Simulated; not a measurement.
# AsAu3 (model cell, started as anti-ReO3 type): a soft mode frozen in

Aim: this structure of AsAu3 (model cell, started as anti-ReO3 type) is to be tested for unstable modes, and one is followed downhill.

Main program and level: unnamed code; DFT PBEsol, scalar-relativistic, plane waves, PAW.

The structure was built from a prototype and need not be the compound's stable phase.

### Step 1. The starting structure

Symmetry: Pm-3m, No. 221, cubic system. The conventional cell has a = 4.854 Å, b = 4.854 Å, c = 4.854 Å, α = 90.00°, β = 90.00°, γ = 90.00°. Nearest to As lie 6 Au at 2.43 Å. Nearest to Au lie 2 As at 2.43 Å. Farther neighbours are not listed.

### Step 2. Phonons on a q mesh

The cell comes from relaxations at this level that are not shown. Stability and thermal properties need the whole zone. Linear response on a 2×2×2 q mesh gives force constants as far as a supercell of that size would, and the tensors from the zone-centre run are typed in so that the long-range dipole term is interpolated apart.

Input file input.yaml:

```yaml
crystal:
  lattice:
    - [4.8540767868, 0.0, 0.0]
    - [0.0, 4.8540767868, 0.0]
    - [0.0, 0.0, 4.8540767868]
  atoms:
    - { symbol: As, position: [0.0, 0.0, 0.0] }
    - { symbol: Au, position: [0.5, 0.0, 0.0] }
    - { symbol: Au, position: [0.0, 0.5, 0.0] }
    - { symbol: Au, position: [0.0, 0.0, 0.5] }
kpoints:
  mp_grid: { grid: [6, 6, 6] }
hamiltonian:
  xc: pbesol
scf:
  occupations: { method: fixed }
output:
  eigenvalues: true
phonons:
  method: dfpt
  qmesh: [2, 2, 2]
  temperatures: { t_max: 1000, t_step: 50 }
  qpath:
    path:
      - [[0.0, 0.0, 0.0], [0.0, 0.5, 0.0], [0.5, 0.5, 0.0], [0.0, 0.0, 0.0], [0.5, 0.5, 0.5], [0.0, 0.5, 0.0]]
      - [[0.5, 0.5, 0.5], [0.5, 0.5, 0.0]]
    npoints: 10
  non_analytic_term:
    high_frequency_dielectric_tensor: [[17.4545, 0.0, 0.0], [0.0, 17.4545, 0.0], [0.0, 0.0, 17.4545]]
    born_effective_charges:
      - { species: As, tensor: [[-2.9583, 0.0, 0.0], [0.0, -2.9583, 0.0], [0.0, 0.0, -2.9583]] }
      - { species: Au, tensor: [[1.438, 0.0, 0.0], [0.0, 0.7601, 0.0], [0.0, 0.0, 0.7601]] }
      - { species: Au, tensor: [[0.7601, 0.0, 0.0], [0.0, 1.438, 0.0], [0.0, 0.0, 0.7601]] }
      - { species: Au, tensor: [[0.7601, 0.0, 0.0], [0.0, 0.7601, 0.0], [0.0, 0.0, 1.438]] }
    source: "zone-centre run at this cell"
```

The run is started by

```sh
> dft run input.yaml --threads 4 --pin off --max-ram 7168MiB --backend cpu --events-out ev --progress --plain --runs-dir out
```

Numbers of over 12 decimals in the logs are rounded to 6 here.

What it wrote:

```text
Engine: dft, aarch64-unknown-linux-gnu
Pseudopotentials: kind: paw
Pseudopotential: As, paw, valence charge 15, recommended cutoff 420 eV (normal), As.paw
Pseudopotential: Au, paw, valence charge 19, recommended cutoff 420 eV (normal), Au.paw
Functional definition: PBEsol
  exchange = pbesol_x
  correlation = pbesol_c
Crystal: 4 atoms, lattice volume = 114.372 Å³
Basis set: ecut = 420 eV, 2205 PW (Γ), exchange–correlation on 72×72×72 points (8 copies of the dense FFT grid, shifted against one another)
Bands: 44, of which v1, the nominal top of the filled ones, is band 36 counted from 1 (35 counted from 0)
Symmetry: 48 space group operations
k-points: 20 of 216
Non-local potential: As, projectors of the file, l = 0: 2, l = 1: 2, l = 2: 3, l = 3: 1
Non-local potential: Au, projectors of the file, l = 0: 3, l = 1: 2, l = 2: 2, l = 3: 1
PAW form: soft (Blöchl's): semilocal exchange-correlation on the pseudo side does not see the compensation charge
PAW frozen core: As, regenerated for the run's functional, and the local potential with it (the file was generated under x = pbe(κ = 0.804, μ = 0.219515), c = pbe(β = 0.066725))
PAW frozen core: Au, regenerated for the run's functional, and the local potential with it (the file was generated under x = pbe(κ = 0.804, μ = 0.219515), c = pbe(β = 0.066725))
PAW one-centre angular grid: As, 590 points (default); XC on 64 Gauss nodes
PAW one-centre angular grid: Au, 590 points (default); XC on 64 Gauss nodes
Initial density: superposition of atomic densities (neutral atoms: chi_scale 0, normalization atom), corrected by the library's trained network
Initial wavefunctions: pseudopotential atomic-orbital guess
Functional: x = pbesol(κ = 0.804, μ = 0.123457), c = pbesol(β = 0.046)
SCF iter   1: F=—  HF=-43832.262859 eV  |F-HF|=—  |Δ(HF+E_count)|=         —  Δρ=4.32e-3  dr2=2.72e-2  ethr=1.77e-3  ⟨swp⟩=5.0  Hψ=2923  notcnv=0  defer=117
preconditioner: auto → Resta (q_TF=auto, 2.526 Å⁻¹)  ε∞=6.8  [insulator: Δε(μ)=0.318 eV  Ē_g=8.921 eV  n_scr=26 (ndim 8)  ℏωp=21.4 eV  f_vac=0.238  ε∞_Penn≈6.8]
SCF iter   2: F=—  HF=-43832.257254 eV  |F-HF|=—  |Δ(HF+E_count)|=   5.60e-3  Δρ=1.77e-3  dr2=4.09e-3  ethr=3.77e-5  ⟨swp⟩=2.0  Hψ=1434  notcnv=0  defer=118
SCF iter   3: F=—  HF=-43832.256639 eV  |F-HF|=—  |Δ(HF+E_count)|=   6.15e-4  Δρ=6.19e-4  dr2=6.93e-4  ethr=5.69e-6  ⟨swp⟩=2.0  Hψ=1203  notcnv=0  defer=118
SCF iter   4: F=—  HF=-43832.257111 eV  |F-HF|=—  |Δ(HF+E_count)|=   4.72e-4  Δρ=1.96e-4  dr2=1.34e-4  ethr=9.62e-7  ⟨swp⟩=2.0  Hψ=1108  notcnv=0  defer=118
SCF iter   5: F=—  HF=-43832.257442 eV  |F-HF|=—  |Δ(HF+E_count)|=   3.31e-4  Δρ=7.05e-5  dr2=1.28e-5  ethr=1.86e-7  ⟨swp⟩=2.0  Hψ=1320  notcnv=0  defer=105
SCF iter   6: F=—  HF=-43832.257510 eV  |F-HF|=—  |Δ(HF+E_count)|=   6.77e-5  Δρ=4.08e-5  dr2=2.63e-6  ethr=1.77e-8  ⟨swp⟩=2.2  Hψ=1316  notcnv=0  defer=78
SCF iter   7: F=—  HF=-43832.257513 eV  |F-HF|=—  |Δ(HF+E_count)|=   3.40e-6  Δρ=1.26e-5  dr2=1.64e-7  ethr=3.65e-9  ⟨swp⟩=2.1  Hψ=1305  notcnv=0  defer=64
SCF iter   8: F=—  HF=-43832.257514 eV  |F-HF|=—  |Δ(HF+E_count)|=   1.48e-6  Δρ=3.16e-6  dr2=1.32e-8  ethr=2.27e-10  ⟨swp⟩=3.0  Hψ=1286  notcnv=0  defer=69
SCF iter   9: F=—  HF=-43832.257515 eV  |F-HF|=—  |Δ(HF+E_count)|=   1.16e-7  Δρ=1.11e-6  dr2=1.69e-9  ethr=1.84e-11  ⟨swp⟩=3.0  Hψ=1290  notcnv=0  defer=71
SCF iter  10: F=—  HF=-43832.257515 eV  |F-HF|=—  |Δ(HF+E_count)|=   8.69e-9  Δρ=5.18e-7  dr2=3.84e-10  ethr=2.35e-12  ⟨swp⟩=3.8  Hψ=1670  notcnv=0  defer=71
SCF iter  11: F=—  HF=-43832.257515 eV  |F-HF|=—  |Δ(HF+E_count)|=  9.02e-10  Δρ=1.11e-7  dr2=1.84e-11  ethr=1.00e-12  ⟨swp⟩=2.4  Hψ=1151  notcnv=0  defer=71
SCF iter  12: F=-43832.257515 eV  HF=-43832.257515 eV  |F-HF|=7.28e-12  |Δ(HF+E_count)|=  2.18e-11  Δρ=1.35e-8  dr2=2.52e-13  ethr=1.00e-12  ⟨swp⟩=13.2  Hψ=5202  notcnv=0
SCF 1 converged in 12 iterations: F = -43832.257515 eV  dr2 = 2.52e-13
  greatest PAW one-centre occupation: 1.001 electrons in one spin orbital (limit 2), on the Au atom at site 3 (counted from 0), in its partial waves of l = 0
NSCF: frozen V_eff on 20 k-points
NSCF: frozen V_eff on 64 k-points
DFPT response loops at q = (0, 0, 0) (fractional): preconditioner auto → none (the input reference at scf.mixing.eps_inf says where Resta's filter doesn't serve); β = 0.50; Broyden in place of MSR1
NSCF: frozen V_eff on 128 k-points
DFPT response loops at q = (0, 0, -0.5) (fractional): mixed as the last ones told, above
NSCF: frozen V_eff on 128 k-points
DFPT response loops at q = (0, -0.5, -0.5) (fractional): mixed as the last ones told, above
NSCF: frozen V_eff on 128 k-points
DFPT response loops at q = (-0.5, -0.5, -0.5) (fractional): mixed as the last ones told, above
SCF converged after 12 iterations
Free energy (F): -43832.257515 eV
Harris-Foulkes:  -43832.257515 eV  (|F-HF|=7.28e-12)
Internal energy: -43832.257515 eV  (E = F + TS)
E sigma→0 (E₀):  -43832.257515 eV
Fermi energy:    8.981055 eV
--- Per-component energies (eV) ---
  E_band       = -1510.948332
  E_kinetic    = 1920.939171
  E_local      = -11674.010931  (includes V_loc(G=0)·N_el)
  E_nonlocal   = -432.097573
  E_hartree    = 5220.609038
  E_xc         = -754.950597
  E_vxc        = -898.283960  (∫ρ·V_xc dr)
  E_paw        = -30495.219333  (= ΣΔE_a)
  E_vpaw       = -868.717274  (= ΣTr[D̂ρ^β])
  E_aug_tail   = 0.004177  (compensation charges beyond the density's cutoff)
  E_ewald      = -7619.426332
  E_core_change = 1.894866  (= ΣΔE_core)
  E_smearing   = -0.000000  (= −TS)
  E_closure    = -0.000000  (closes the sum)
  Σ components = -43832.257515   (vs F -43832.257515, Δ=0.00e0)
--- Band table (eV; the first three rows and the last of 20) ---
  k-point 0: bands = [... 32 lower, 6.3009, 6.3009, 6.3009, 6.6009, 9.9051, 9.9051, 10.8293, 14.9488, ... 4 higher]
  k-point 1: bands = [... 32 lower, 6.3372, 6.5334, 6.9281, 6.9281, 9.8908, 10.1274, 11.6037, 14.5937, ... 4 higher]
  k-point 2: bands = [... 32 lower, 6.3012, 6.3462, 7.6071, 7.6071, 9.8614, 9.9376, 13.6691, 14.6067, ... 4 higher]
  k-point 19: bands = [... 32 lower, 6.4049, 8.0198, 8.0198, 8.0198, 10.2391, 10.2391, 10.2391, 15.5791, ... 4 higher]
--- Phonons (Γ-DFPT): 3 representative perturbations + reference (Σ response iterations 9) ---
  ASR residual: 4.249e-5 → 0.000e0 eV/Å²; symmetrization residual: 2.456e-5 eV/Å²
  ASR residual per site (eV/Å²): 3.74e-6 4.25e-5 4.25e-5 4.25e-5
  Γ frequencies (cm⁻¹): -98.26 -98.26 -98.26 -56.73 -56.73 -56.73 0.00 0.00 0.00 234.29 234.29 234.29
--- Phonons (arbitrary-q DFPT): 4 irreducible q on the 2×2×2 mesh ---
  q = [0.0000, 0.0000, 0.0000] (star 1, of the zone-centre solve; hermiticity 3.57e-6, symmetrization 1.49e-12): -98.26 -98.26 -98.26 -56.73 -56.73 -56.73 -0.00 -0.00 0.00 234.29 234.29 234.29
  q = [0.0000, 0.0000, -0.5000] (star 3, 7 solved perturbations in 400 linear systems a pass and spin channel, the states on 64 of 216 k-point pairs; hermiticity 3.27e-6, symmetrization 2.92e-12): -84.20 -84.20 -50.21 -48.85 -32.44 -32.44 -13.40 -13.40 140.50 239.27 239.27 240.39
  q = [0.0000, -0.5000, -0.5000] (star 3, 7 solved perturbations in 400 linear systems a pass and spin channel, the states on 64 of 216 k-point pairs; hermiticity 3.80e-6, symmetrization 2.00e-12): -66.92 -50.33 -50.33 -24.28 -13.91 -13.91 34.58 136.29 143.55 236.82 236.82 240.54
  q = [-0.5000, -0.5000, -0.5000] (star 1, 3 solved perturbations in 144 linear systems a pass and spin channel, the states on 64 of 216 k-point pairs; hermiticity 3.64e-13, symmetrization 1.02e-11): -25.47 -25.47 -25.47 33.78 33.78 33.78 135.99 135.99 146.07 234.50 234.50 234.50
  sum rule: each row above includes the acoustic sum rule's correction from the zone centre's row sums; it moved no ω² by more than (0.24 cm⁻¹)²
  mesh force constants: q→R imaginary residual 1.11e-45; ASR residual 4.249e-5 → 0.000e0 eV/Å²; symmetrization residual 1.421e-14 eV/Å²
  interpolated dispersion: 63 rows × 12 modes
  density of states and harmonic sums: on the 14×14×14 q-mesh, interpolated from the force constants of a 2×2×2 supercell (with the dipole–dipole term of supplied tensors)
  largest difference from the sums on the solved wave vectors: F 3.64e-1 eV, S 4.65e-4 and C_V 1.04e-4 eV/K
  zero-point energy: 0.059861 eV/cell   skipped modes (ω ≤ 0): 672, of them read as no rigid motion or as one in doubt: 669 (5.581e0 modes/cell left out, lowest -98.26 cm⁻¹)   left out of the sums: 4.65e-1 of the cell's modes: C_V's classical limit lies that fraction below 3 k_B per atom; for a crystal, a wire or a layer, F and S can be off by more, and a phonons.interpolated_qmesh denser along its periods is the remedy for the sampling
```

Elapsed: 2.6 min, on 4 threads of Arm Neoverse V1, shared host; peak memory 1.1 GiB; 10 min of CPU time.

Numbers from this step:

| Property | Result |
| --- | --- |
| gap on the k-mesh | 0.3261 eV |
| volume per atom | 28.59 Å³ |
| sum-rule residual before enforcement | 4.25e-5 eV/Å² |
| lowest frequency on the path | -98.26 cm⁻¹ |
| point group | m-3m |
| highest frequency on the path or at a solved wavevector | 241.2 cm⁻¹ |
| highest optical mode at the zone centre (no LO-TO term) | 234.3 cm⁻¹ |
| lowest optical zone-centre mode | -98.26 cm⁻¹ |
| lowest mode on the q mesh (acoustic modes at Γ apart) | -98.26 cm⁻¹ |

Frequencies (cm⁻¹) solved at each irreducible wavevector; negative means imaginary. Frequencies by wavevector, by row:

```csv
q in reciprocal lattice units,star,mode 1,mode 2,mode 3,mode 4,mode 10,mode 11,mode 12
0 0 0,1,-98.3,-98.3,-98.3,-56.7,234.3,234.3,234.3
0 0 -0.5,3,-84.2,-84.2,-50.2,-48.9,239.3,239.3,240.4
0 -0.5 -0.5,3,-66.9,-50.3,-50.3,-24.3,236.8,236.8,240.5
-0.5 -0.5 -0.5,1,-25.5,-25.5,-25.5,33.8,234.5,234.5,234.5
```

Interpolated from a 2×2×2 q mesh, with the LO-TO term (at Γ the limit along the path; where Γ stands inside the path, tables give the limit on arrival). The phonon branches at the labelled points (cm⁻¹):

```csv
point,branch 1,branch 2,branch 3,branch 4,branch 9,branch 10,branch 11,branch 12
Γ,-98,-98,-94,-57,0,234,234,240
halfway,-91,-91,-63,-53,90,237,237,240
X,-84,-84,-50,-49,140,239,239,240
halfway,-76,-58,-50,-37,140,238,239,240
M,-67,-50,-50,-24,144,237,237,240
halfway,-83,-60,-59,-45,90,237,238,241
Γ,-98,-98,-94,-57,0,234,234,240
halfway,-49,-47,-47,-37,91,237,237,241
R,-26,-26,-26,34,146,234,234,234
halfway,-46,-38,-37,-36,140,237,238,239
X,-84,-84,-50,-49,140,239,239,240
jump to R,-26,-26,-26,34,146,234,234,234
halfway,-38,-38,-25,17,143,236,236,238
M,-67,-50,-50,-24,144,237,237,240
```

Symmetry leaves 4 wavevectors to solve. The lowest mode among them, the acoustic zeros apart, lies at Γ and is imaginary, 98.3i cm⁻¹, so the energy falls along it.

### Step 3. The mode frozen in, largest atomic shift 0 Å

The mode followed lies at q = (0, 0, -0.5) with frequency 84.2i cm⁻¹ and is 2-fold degenerate, one of the unstable modes though not the softest. At small amplitude the distorted cell has space group no. 63 by a symmetry search on the positions. The undistorted cell that holds it gives the zero of energy on the same k mesh.

System of this step: AsAu3 (model cell, started as anti-ReO3 type). The structure is cubic, space group Pm-3m (No. 221). Conventional cell: a = 4.854 Å, b = 4.854 Å, c = 4.854 Å, α = 90.00°, β = 90.00°, γ = 90.00°. Nearest to As lie 6 Au at 2.43 Å. Nearest to Au lie 2 As at 2.43 Å. Nearest to Au lie 2 As at 2.43 Å. Farther neighbours are not listed.

Input file input.yaml:

```yaml
crystal:
  lattice:
    - [4.8540767868, 0.0, 0.0]
    - [0.0, 4.8540767868, 0.0]
    - [0.0, 0.0, 9.7081535735]
  atoms:
    - { symbol: As, position: [0.0, 0.0, 0.5] }
    - { symbol: As, position: [0.0, 0.0, 0.0] }
    - { symbol: Au, position: [0.5, 0.0, 0.0] }
    - { symbol: Au, position: [0.5, 0.0, 0.5] }
    - { symbol: Au, position: [0.0, 0.5, 0.0] }
    - { symbol: Au, position: [0.0, 0.5, 0.5] }
    - { symbol: Au, position: [0.0, 0.0, 0.25] }
    - { symbol: Au, position: [0.0, 0.0, 0.75] }
kpoints:
  mp_grid: { grid: [6, 6, 4] }
hamiltonian:
  xc: pbesol
scf:
  occupations: { method: gaussian, width: 0.02 }
output:
  forces: true
  stress: true
  eigenvalues: true
```

What it wrote:

```text
[...]
Crystal: 8 atoms, lattice volume = 228.744 Å³
Basis set: ecut = 420 eV, 4445 PW (Γ), exchange–correlation on 72×72×144 points (8 copies of the dense FFT grid, shifted against one another)
Bands: 87, of which v1, the nominal top of the filled ones, is band 72 counted from 1 (71 counted from 0)
Symmetry: 32 space group operations
[...]
k-points: 30 of 144
[...]
k-point 0: bands = [... 68 lower, 6.3006, 6.6013, 7.8984, 7.8984, 9.8084, 9.8444, 9.9039, 9.9057, ... 7 higher]
  k-point 1: bands = [... 68 lower, 6.7380, 6.7380, 7.7279, 7.7279, 9.8534, 9.8821, 9.8955, 10.1063, ... 7 higher]
  k-point 2: bands = [... 68 lower, 7.2912, 7.2912, 7.2912, 7.2912, 9.8747, 9.8747, 10.0511, 10.0511, ... 7 higher]
  k-point 29: bands = [... 68 lower, 7.4369, 7.4369, 8.0144, 8.0144, 10.1386, 10.1386, 11.9168, 11.9168, ... 7 higher]
[key lines of the parts left out:]
SCF converged after 8 iterations
Free energy (F): -87664.526512 eV
Fermi energy:    9.140797 eV
P = ⅓ Tr σ = 0.0014 GPa (0.014 kbar)
```

It took 8 s on 4 threads; peak memory 0.93 GiB.

This step gave:

- pressure: 0.001385 GPa
- gap on the k-mesh: 0.3267 eV
- energy from the undistorted cell: 0 meV/atom

At this level the gap is 0.33 eV on the k-mesh of the self-consistent run, which can miss the band edges.

### Step 4. The mode frozen in, largest atomic shift 0.45 Å

The atoms are moved along the unstable eigenvector, the largest shift by 0.45 Å, with the cell fixed.

input.yaml, the sections that differ from step 3:

```yaml
crystal:
  lattice:
    - [4.8540767868, 0.0, 0.0]
    - [0.0, 4.8540767868, 0.0]
    - [0.0, 0.0, 9.7081535735]
  atoms:
    - { symbol: As, position: [-0.0655527437, -0.0655527437, 0.5] }
    - { symbol: As, position: [0.0655527437, 0.0655527437, 0.0] }
    - { symbol: Au, position: [0.5461405605, -0.0487962494, 0.0] }
    - { symbol: Au, position: [0.4538594395, 0.0487962494, 0.5] }
    - { symbol: Au, position: [-0.0487962494, 0.5461405605, 0.0] }
    - { symbol: Au, position: [0.0487962494, 0.4538594395, 0.5] }
    - { symbol: Au, position: [0.0, 0.0, 0.25] }
    - { symbol: Au, position: [0.0, 0.0, 0.75] }
# kpoints, hamiltonian, scf, output: as in step 3
```

What it wrote:

```text
[...]
Crystal: 8 atoms, lattice volume = 228.744 Å³
Basis set: ecut = 420 eV, 4445 PW (Γ), exchange–correlation on 72×72×144 points (8 copies of the dense FFT grid, shifted against one another)
Bands: 87, of which v1, the nominal top of the filled ones, is band 72 counted from 1 (71 counted from 0)
Symmetry: 8 space group operations
[...]
k-points: 39 of 144
[...]
k-point 0: bands = [... 68 lower, 6.6150, 7.7025, 8.0280, 8.7385, 9.4280, 9.8610, 9.8877, 10.3623, ... 7 higher]
  k-point 1: bands = [... 68 lower, 6.8744, 7.7219, 8.1502, 8.6489, 9.5078, 9.8524, 9.9417, 10.2716, ... 7 higher]
  k-point 2: bands = [... 68 lower, 7.4174, 7.4174, 8.4147, 8.4147, 9.6974, 9.6974, 10.0890, 10.0890, ... 7 higher]
  k-point 38: bands = [... 68 lower, 7.2173, 7.2173, 8.0987, 8.0987, 9.4912, 9.4912, 11.2803, 11.2803, ... 7 higher]
[key lines of the parts left out:]
SCF converged after 9 iterations
Free energy (F): -87665.274832 eV
Fermi energy:    9.083213 eV
P = ⅓ Tr σ = -1.9284 GPa (-19.284 kbar)
```

The job ended after 11 s (4 threads; peak memory 1 GiB; 45 s of CPU time).

This step gave:

```yaml
pressure: -1.928 GPa
gap_on_the_k_mesh: 0.6895 eV
energy_from_the_undistorted_cell: -93.54 meV/atom
```

The energy, extrapolated to zero smearing, is -93.54 meV/atom against the undistorted cell.

The run ends at a pressure of -1.93 GPa, with forces up to 0.59 eV/Å.

### Step 5. Energy along the mode, all amplitudes (two of the runs are shown above)

An imaginary frequency means negative curvature, so the energy should fall and then rise again as anharmonic terms take over.

This step gave:

```yaml
depth_at_the_lowest_point_sampled: 93.54 meV/atom
largest_atomic_shift_at_that_point: 0.45 Å
```

Table of energy from the parent by largest atomic shift:

```csv
largest atomic shift (Å),energy from the parent (meV/atom)
0.000,0
0.040,-1.44
0.080,-5.65
0.140,-16.5
0.220,-36.8
0.320,-65.6
0.450,-93.5
0.600,-77.8
```

Displacement at unit largest shift by atom:

```csv
atom,x (Å),y (Å),z (Å),size
As1,-0.707,-0.707,0.000,1.000
As2,0.707,0.707,0.000,1.000
Au3,0.498,-0.526,0.000,0.724
Au4,-0.498,0.526,0.000,0.724
Au5,-0.526,0.498,0.000,0.724
Au6,0.526,-0.498,0.000,0.724
Au7,0.000,0.000,0.000,0.000
Au8,0.000,0.000,0.000,0.000
```

The lowest of the steps tried is at 0.45 Å, 93.5 meV/atom below the parent; the bottom of the well need not coincide with a step.

(Continued in part 2 of 2.)

[Logs are printed without paths, hosts, clocks, repeated set-up lines and the standing remarks that a program may print on its own settings, such as how far it seeks lower states.]

[Hosts, paths, dates, database ids (printed as entryN), source tags and the programs' standing remarks are cut or masked in the printed files.]
